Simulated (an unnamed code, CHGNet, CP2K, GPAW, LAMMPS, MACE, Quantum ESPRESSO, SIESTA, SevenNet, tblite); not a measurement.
# CP2K on water on Al(100) at 300 K (96 atoms): settings against a plane-wave reference, part 2 of 3

Aim: run water on Al(100) at 300 K (96 atoms) in CP2K and see how near its forces come to a plane-wave reference.

Program: CP2K 2026.2; the method stands at each step. Banners, paths, timers and routine set-up lines are dropped from the logs unmarked, and long logs keep their key lines alone; longer cuts are marked.

So far. Step 2 (PBE, DZVP-MOLOPT-SR, 600/50 Ry, diagonalisation): Forces lie 6.9 % from the reference's. Step 3 (PBE, SZV-MOLOPT-SR, 600/50 Ry, diagonalisation): Against the first run (6.9 %), the force difference from the reference is 245 %, with 264 basis functions against 928: the smaller basis costs accuracy.

### 4. PBE, TZV2P-UZH, 600/50 Ry, diagonalisation

Method: Kohn-Sham DFT, PBE, GTH-PBE pseudopotentials, Gaussian and plane waves, TZV2P-MOLOPT (UZH set), diagonalisation.

Contents of input.inp:

```
&GLOBAL
  PROJECT cell
  RUN_TYPE ENERGY_FORCE
  PRINT_LEVEL LOW
&END GLOBAL
&FORCE_EVAL
  METHOD QS
  STRESS_TENSOR ANALYTICAL
  &DFT
    BASIS_SET_FILE_NAME BASIS_MOLOPT_UZH
    POTENTIAL_FILE_NAME POTENTIAL_UZH
    &MGRID
      CUTOFF 600
      REL_CUTOFF 50
      NGRIDS 5
    &END MGRID
    &QS
      EPS_DEFAULT 1.0E-12
    &END QS
    &SCF
      SCF_GUESS ATOMIC
      EPS_SCF 1.0E-06
      MAX_SCF 200
      ADDED_MOS 37
      &DIAGONALIZATION
        ALGORITHM STANDARD
      &END DIAGONALIZATION
      &SMEAR ON
        METHOD FERMI_DIRAC
        ELECTRONIC_TEMPERATURE [K] 580
      &END SMEAR
      &MIXING
        METHOD BROYDEN_MIXING
        ALPHA 0.15
        NBROYDEN 8
      &END MIXING
      &PRINT
        &RESTART OFF
        &END RESTART
      &END PRINT
    &END SCF
    &XC
      &XC_FUNCTIONAL PBE
      &END XC_FUNCTIONAL
    &END XC
    &PRINT
      &MULLIKEN ON
      &END MULLIKEN
      &LOWDIN ON
      &END LOWDIN
      &MO ON
        EIGENVALUES T
        OCCUPATION_NUMBERS T
        MO_INDEX_RANGE 123 146
        &EACH
          QS_SCF 0
        &END EACH
        ADD_LAST NUMERIC
      &END MO
    &END PRINT
  &END DFT
  &SUBSYS
    &CELL
      A 8.59135 0.00000 0.00000
      B 0.00000 8.59135 0.00000
      C 0.00000 0.00000 16.80510
    &END CELL
    &COORD
      Al 1.43192 1.43192 0.00000
      Al 4.29568 1.43192 0.00000
      Al 7.15952 1.43192 0.00000
      Al 1.43192 4.29568 0.00000
      Al 4.29568 4.29568 0.00000
      Al 7.15952 4.29568 0.00000
      Al 1.43192 7.15952 0.00000
      Al 4.29568 7.15952 0.00000
      Al 7.15952 7.15952 0.00000
      Al 0.00000 0.00000 2.02501
      Al 2.86384 0.00000 2.02501
      Al 5.72760 0.00000 2.02501
      Al 0.00000 2.86384 2.02501
      Al 2.86384 2.86384 2.02501
      Al 5.72760 2.86384 2.02501
      Al 0.00000 5.72760 2.02501
      Al 2.86384 5.72760 2.02501
      Al 5.72760 5.72760 2.02501
      Al 1.43192 1.43192 4.05003
      Al 4.29568 1.43192 4.05003
[... 72 atom lines left out ...]
      H 4.38425 5.98516 14.42970
      O 1.31516 0.67949 8.88973
      H 0.33042 0.85312 8.89813
      H 1.47952 8.28627 8.82957
    &END COORD
    &KIND Al
      BASIS_SET TZV2P-MOLOPT-PBE-GTH-q3
      POTENTIAL GTH-PBE-q3
    &END KIND
    &KIND O
      BASIS_SET TZV2P-MOLOPT-PBE-GTH-q6
      POTENTIAL GTH-PBE-q6
    &END KIND
    &KIND H
      BASIS_SET TZV2P-MOLOPT-PBE-GTH-q1
      POTENTIAL GTH-PBE-q1
    &END KIND
  &END SUBSYS
  &PRINT
    &FORCES ON
    &END FORCES
    &STRESS_TENSOR ON
    &END STRESS_TENSOR
  &END PRINT
&END FORCE_EVAL
```

The run is started by

```
> OMP_NUM_THREADS=1 mpirun -np 4 cp2k.psmp -i input.inp > output.txt
```

Numbers of over 12 decimals in the logs are rounded to 6 here.

The log of the run:

```text
CP2K| version string:                                       CP2K version 2026.2
 CP2K| Input file name                                                 input.inp
 GLOBAL| Basis set file name                                    BASIS_MOLOPT_UZH
 GLOBAL| Potential file name                                       POTENTIAL_UZH
 GLOBAL| Run type                                                   ENERGY_FORCE
 GLOBAL| Total number of message passing processes                             4
 GLOBAL| Number of threads for this process                                    1
[... lines left out ...]
                        Smear method:                                FERMI_DIRAC
[... lines left out ...]
 Number of electrons:                                                        268
[... lines left out ...]
  Step     Update method    Convergence         Total energy    Change
[... lines left out ...]
  *** SCF run converged in    26 steps ***
[... lines left out ...]
  Fermi energy:                                                 0.130828
  Total energy:                                              -418.453859
  Total energy (extrapolated to T->0):                       -418.445422
[... lines left out ...]
 MO| E(Fermi):            0.130828 a.u.          3.560007 eV
[... lines left out ...]
      95     H        3          1.960597                             -0.960597
      96     H        3          2.043081                             -1.043081
 # Total charge                            268.000000                  0.000000
 ENERGY| Total FORCE_EVAL ( QS ) energy [hartree]           -418.453862
 FORCES| Atomic forces [hartree/bohr]
 FORCES|   Atom     x               y               z               |f|
 FORCES|      1 -1.77777124E-03 -7.05622250E-04  2.48858663E-02   2.49592611E-02
 FORCES|      2  9.30822286E-04 -3.24372336E-03  2.75000889E-02   2.77063722E-02
 FORCES|      3  2.84511466E-03 -4.59055535E-03  2.60239044E-02   2.65784024E-02
[...]
FORCES|     95  1.25715200E-02 -6.36186031E-03 -7.02361835E-03   1.57431762E-02
 FORCES|     96 -1.28894669E-02  3.68513585E-03  1.38997549E-03   1.34777823E-02
 FORCES| Sum    -2.54401737E-04 -4.67679073E-03  6.90447054E-03
 FORCES| Total atomic force                                       8.34318915E-03
 STRESS| Analytical stress tensor [bar]
 STRESS|                        x                   y                   z
 STRESS|      x        7.04271074096E+02   3.33681955957E+03   1.05874580718E+03
 STRESS|      y        3.33681955957E+03   8.55361078500E+02   5.35333905629E+03
 STRESS|      z        1.05874580718E+03   5.35333905629E+03  -1.03422428142E+04
 STRESS| 1/3 Trace                                            -2.92753688721E+03
```

Numbers from this run, and their distance from the reference:

| Item | Value |
| --- | --- |
| r.m.s. force component | 0.5195 eV/Å |
| r.m.s. difference of force components | 45.48 meV/Å |
| longest difference of force vectors | 189 meV/Å |
| force difference over r.m.s. force | 8.431 % |
| slope of forces against the reference's | 0.9603 |
| correlation of force components | 0.997 |
| pressure | -0.2928 GPa |
| pressure difference | 0.0489 GPa |

Against the first run (6.9 %), the force difference from the reference is 8.4 %, with 2184 basis functions against 928; this set comes with other potentials too, so the change isn't the basis's alone.

### 5. PBE, DZVP-MOLOPT-SR, 420/50 Ry, diagonalisation

Method: Kohn-Sham DFT, PBE, GTH-PBE pseudopotentials, Gaussian and plane waves, DZVP-MOLOPT-SR-GTH, diagonalisation.

input.inp, as its differences from that of step 4:

```diff
@@ -9,8 +9,7 @@
   &DFT
-    BASIS_SET_FILE_NAME BASIS_MOLOPT_UZH
-    POTENTIAL_FILE_NAME POTENTIAL_UZH
+    BASIS_SET_FILE_NAME BASIS_MOLOPT
+    POTENTIAL_FILE_NAME GTH_POTENTIALS
     &MGRID
-      CUTOFF 600
+      CUTOFF 420
       REL_CUTOFF 50
-      NGRIDS 5
     &END MGRID
@@ -71,3 +70,3 @@
     &KIND Al
-      BASIS_SET TZV2P-MOLOPT-PBE-GTH-q3
+      BASIS_SET DZVP-MOLOPT-SR-GTH-q3
       POTENTIAL GTH-PBE-q3
@@ -75,3 +74,3 @@
     &KIND O
-      BASIS_SET TZV2P-MOLOPT-PBE-GTH-q6
+      BASIS_SET DZVP-MOLOPT-SR-GTH-q6
       POTENTIAL GTH-PBE-q6
@@ -79,3 +78,3 @@
     &KIND H
-      BASIS_SET TZV2P-MOLOPT-PBE-GTH-q1
+      BASIS_SET DZVP-MOLOPT-SR-GTH-q1
       POTENTIAL GTH-PBE-q1
```

The run is started by

```
> OMP_NUM_THREADS=2 cp2k.psmp -i input.inp > output.txt
```

The log of the run:

```text
CP2K| version string:                                       CP2K version 2026.2
 CP2K| Input file name                                                 input.inp
 GLOBAL| Basis set file name                                        BASIS_MOLOPT
 GLOBAL| Potential file name                                      GTH_POTENTIALS
 GLOBAL| Run type                                                   ENERGY_FORCE
 GLOBAL| Total number of message passing processes                             1
 GLOBAL| Number of threads for this process                                    2
[... lines left out ...]
                        Smear method:                                FERMI_DIRAC
[... lines left out ...]
 Number of electrons:                                                        268
[... lines left out ...]
  Step     Update method    Convergence         Total energy    Change
[... lines left out ...]
  *** SCF run converged in    27 steps ***
[... lines left out ...]
  Fermi energy:                                                 0.132946
  Total energy:                                              -418.360054
  Total energy (extrapolated to T->0):                       -418.351819
[... lines left out ...]
 MO| E(Fermi):            0.132946 a.u.          3.617652 eV
[... lines left out ...]
      95     H        3          1.016695                             -0.016695
      96     H        3          1.035546                             -0.035546
 # Total charge                            268.000000                  0.000000
 ENERGY| Total FORCE_EVAL ( QS ) energy [hartree]           -418.360058
 FORCES| Atomic forces [hartree/bohr]
 FORCES|   Atom     x               y               z               |f|
 FORCES|      1 -1.79219122E-03 -7.27778642E-04  2.65400129E-02   2.66104096E-02
 FORCES|      2  8.89122596E-04 -3.34555371E-03  2.91959199E-02   2.94004253E-02
 FORCES|      3  2.87777321E-03 -4.60822254E-03  2.77005688E-02   2.82283334E-02
[...]
FORCES|     95  1.38342497E-02 -6.55375953E-03 -7.21058611E-03   1.69213115E-02
 FORCES|     96 -1.35074526E-02  4.37646437E-03  1.64260787E-03   1.42934557E-02
 FORCES| Sum     1.24837828E-02  6.91086987E-03 -1.11378016E-02
 FORCES| Total atomic force                                       1.81012591E-02
 STRESS| Analytical stress tensor [bar]
 STRESS|                        x                   y                   z
 STRESS|      x       -5.55023106610E+02   3.48854659724E+03   9.87491854265E+02
 STRESS|      y        3.48854659724E+03  -4.02286830621E+02   5.61207887289E+03
 STRESS|      z        9.87491854265E+02   5.61207887289E+03  -1.12147241830E+04
 STRESS| 1/3 Trace                                            -4.05734470673E+03
```

Compared with the plane-wave run:

| Quantity | Value |
| --- | --- |
| r.m.s. force component | 0.5493 eV/Å |
| r.m.s. difference of force components | 49.2 meV/Å |
| longest difference of force vectors | 225 meV/Å |
| force difference over r.m.s. force | 9.121 % |
| slope of forces against the reference's | 1.014 |
| correlation of force components | 0.9961 |
| pressure | -0.4057 GPa |
| pressure difference | -0.064 GPa |
| energy less the same-level run's | -0.1416 meV/atom |
| r.m.s. force difference from the same-level run | 51.97 meV/Å |

Against the first run (6.9 %), the force difference from the reference is 9.1 %: the grid matters here.

The difference per atom is largest on O (0.16 eV/Å on average, against 0.040 on H). The forces add up to 0.93 eV/Å instead of zero, usually a sign of too coarse a grid.

### 6. PBE, DZVP-MOLOPT (SR for Al), 600/50 Ry, diagonalisation

Method: Kohn-Sham DFT, PBE, GTH-PBE pseudopotentials, Gaussian and plane waves, DZVP-MOLOPT-GTH, diagonalisation.

input.inp, as its differences from that of step 5:

```diff
@@ -12,4 +12,5 @@
     &MGRID
-      CUTOFF 420
+      CUTOFF 600
       REL_CUTOFF 50
+      NGRIDS 5
     &END MGRID
@@ -74,3 +75,3 @@
     &KIND O
-      BASIS_SET DZVP-MOLOPT-SR-GTH-q6
+      BASIS_SET DZVP-MOLOPT-GTH-q6
       POTENTIAL GTH-PBE-q6
@@ -78,3 +79,3 @@
     &KIND H
-      BASIS_SET DZVP-MOLOPT-SR-GTH-q1
+      BASIS_SET DZVP-MOLOPT-GTH-q1
       POTENTIAL GTH-PBE-q1
```

The run is started by

```
> OMP_NUM_THREADS=1 mpirun -np 4 cp2k.psmp -i input.inp > output.txt
```

The log of the run:

```text
CP2K| version string:                                       CP2K version 2026.2
 CP2K| Input file name                                                 input.inp
 GLOBAL| Basis set file name                                        BASIS_MOLOPT
 GLOBAL| Potential file name                                      GTH_POTENTIALS
 GLOBAL| Run type                                                   ENERGY_FORCE
 GLOBAL| Total number of message passing processes                             4
 GLOBAL| Number of threads for this process                                    1
 TOTAL NUMBERS AND MAXIMUM NUMBERS
  Total number of            - Atomic kinds:                                   3
                             - Atoms:                                         96
[... lines left out ...]
                        Smear method:                                FERMI_DIRAC
[... lines left out ...]
 Number of electrons:                                                        268
[... lines left out ...]
  Step     Update method    Convergence         Total energy    Change
[... lines left out ...]
  *** SCF run converged in    27 steps ***
[... lines left out ...]
  Fermi energy:                                                 0.131923
  Total energy:                                              -418.382224
  Total energy (extrapolated to T->0):                       -418.374007
[... lines left out ...]
 MO| E(Fermi):            0.131923 a.u.          3.589820 eV
[... lines left out ...]
       1     Al       1          2.829740                              0.170260
       2     Al       1          2.833866                              0.166134
       3     Al       1          2.741789                              0.258211
[...]
# Total charge                            268.000000                  0.000000
 !-----------------------------------------------------------------------------!
 LOWDIN POPULATION ANALYSIS
 #  Atom  Element  Kind  Atomic population                           Net charge
[...]
95     H        3          1.221552                             -0.221552
      96     H        3          1.262271                             -0.262271
 # Total charge                            268.000000                  0.000000
 ENERGY| Total FORCE_EVAL ( QS ) energy [hartree]           -418.382214
 FORCES| Atomic forces [hartree/bohr]
 FORCES|   Atom     x               y               z               |f|
 FORCES|      1 -1.74084083E-03 -7.64039699E-04  2.65987993E-02   2.66666534E-02
 FORCES|      2  9.73487964E-04 -3.30088384E-03  2.92430359E-02   2.94448410E-02
 FORCES|      3  2.86861183E-03 -4.59255103E-03  2.76434223E-02   2.81687638E-02
[...]
FORCES|     95  1.26641537E-02 -6.43194545E-03 -7.07945859E-03   1.58703952E-02
 FORCES|     96 -1.33689094E-02  3.26562251E-03  1.74420163E-03   1.38720679E-02
 FORCES| Sum    -1.06877881E-04 -5.20356801E-03  7.20222814E-03
 FORCES| Total atomic force                                       8.88597958E-03
 STRESS| Analytical stress tensor [bar]
 STRESS|                        x                   y                   z
 STRESS|      x        1.18713798237E+03   3.42930933973E+03   1.03860621237E+03
 STRESS|      y        3.42930933973E+03   1.28957250581E+03   5.37206989159E+03
 STRESS|      z        1.03860621237E+03   5.37206989159E+03  -1.11417663563E+04
 STRESS| 1/3 Trace                                            -2.88835195605E+03
```

Against the reference:

* r.m.s. force component: 0.5326 eV/Å
* r.m.s. difference of force components: 58.79 meV/Å
* longest difference of force vectors: 234.5 meV/Å
* force difference over r.m.s. force: 10.9 %
* slope of forces against the reference's: 0.9816
* correlation of force components: 0.9941
* pressure: -0.2888 GPa
* pressure difference: 0.0529 GPa

Against the first run (6.9 %), the force difference from the reference is 11 %, with 928 basis functions against 928.

### 7. PBE+D3, DZVP-MOLOPT-SR, 600/50 Ry, diagonalisation

Method: Kohn-Sham DFT, PBE+D3, GTH-PBE pseudopotentials, Gaussian and plane waves, DZVP-MOLOPT-SR-GTH, diagonalisation.

input.inp, as its differences from that of step 6:

```diff
@@ -44,2 +44,10 @@
       &END XC_FUNCTIONAL
+      &VDW_POTENTIAL
+        POTENTIAL_TYPE PAIR_POTENTIAL
+        &PAIR_POTENTIAL
+          TYPE DFTD3
+          PARAMETER_FILE_NAME dftd3.dat
+          REFERENCE_FUNCTIONAL PBE
+        &END PAIR_POTENTIAL
+      &END VDW_POTENTIAL
     &END XC
@@ -67,5 +75,6 @@
     &END CELL
-    &COORD
-[... 96 atom lines left out: the same atoms as in the first run ...]
-    &END COORD
+    &TOPOLOGY
+      COORD_FILE_NAME structure.xyz
+      COORD_FILE_FORMAT XYZ
+    &END TOPOLOGY
     &KIND Al
@@ -75,3 +84,3 @@
     &KIND O
-      BASIS_SET DZVP-MOLOPT-GTH-q6
+      BASIS_SET DZVP-MOLOPT-SR-GTH-q6
       POTENTIAL GTH-PBE-q6
@@ -79,3 +88,3 @@
     &KIND H
-      BASIS_SET DZVP-MOLOPT-GTH-q1
+      BASIS_SET DZVP-MOLOPT-SR-GTH-q1
       POTENTIAL GTH-PBE-q1
```

Contents of structure.xyz:

```xyz
96

[... 96 atom lines left out: the same atoms as in the first run ...]
```

The run is started by

```
> OMP_NUM_THREADS=2 cp2k.psmp -i input.inp > output.txt
```

The log of the run:

```text
CP2K| version string:                                       CP2K version 2026.2
 CP2K| Input file name                                                 input.inp
 GLOBAL| Basis set file name                                        BASIS_MOLOPT
 GLOBAL| Potential file name                                      GTH_POTENTIALS
[... lines left out ...]
 Number of electrons:                                                        268
[... lines left out ...]
  Step     Update method    Convergence         Total energy    Change
[... lines left out ...]
  *** SCF run converged in    27 steps ***
[... lines left out ...]
  Fermi energy:                                                 0.132946
  Total energy:                                              -418.630941
  Total energy (extrapolated to T->0):                       -418.622706
[... lines left out ...]
 MO| E(Fermi):            0.132946 a.u.          3.617631 eV
[... lines left out ...]
 ENERGY| Total FORCE_EVAL ( QS ) energy [hartree]           -418.630945
[... lines left out ...]
 FORCES|      1 -1.88465666E-03 -7.42196596E-04  2.70605576E-02   2.71362593E-02
 FORCES|      2  9.67793898E-04 -3.43290291E-03  2.99636707E-02   3.01752052E-02
 FORCES|      3  2.94555998E-03 -4.63572149E-03  2.82352471E-02   2.87644818E-02
[...]
FORCES|     95  1.40347306E-02 -6.65001289E-03 -7.23982340E-03   1.71350920E-02
 FORCES|     96 -1.36423828E-02  4.40589850E-03  1.71449764E-03   1.44383535E-02
 FORCES| Sum    -3.53628600E-05 -5.09321184E-03  6.80967000E-03
 FORCES| Total atomic force                                       8.50374405E-03
 STRESS| Analytical stress tensor [bar]
 STRESS|                        x                   y                   z
 STRESS|      x       -1.11205826273E+04   3.53576556584E+03   1.10254937741E+03
 STRESS|      y        3.53576556584E+03  -1.08038916156E+04   5.78649336321E+03
 STRESS|      z        1.10254937741E+03   5.78649336321E+03  -2.00434191483E+04
 STRESS| 1/3 Trace                                            -1.39892977971E+04
```

Numbers from this run, and their distance from the reference:

```yaml
r_m_s_force_component: 0.5536 eV/Å
r_m_s_difference_of_force_components: 39.31 meV/Å
longest_difference_of_force_vectors: 142.1 meV/Å
force_difference_over_r_m_s_force: 7.288 %
slope_of_forces_against_the_reference_s: 1.024
correlation_of_force_components: 0.9978
pressure: -1.399 GPa
pressure_difference: -1.057 GPa
```

Against the first run (6.9 %), the force difference from the reference is 7.3 %; the model has changed, so this is no error of the program alone.

(Continued in part 3 of 3.)

[Also dropped from logs without a mark: logging warnings of Python, and SIESTA's first energy breakdown and zero terms.]

[Logs are printed without paths, hosts, clocks, repeated set-up lines and the standing remarks that a program may print on its own settings, such as how far it seeks lower states.]

[Hosts, paths, dates, database ids (printed as entryN), source tags and the programs' standing remarks are cut or masked in the printed files.]

[This study's Quantum ESPRESSO runs used version 7.5.]
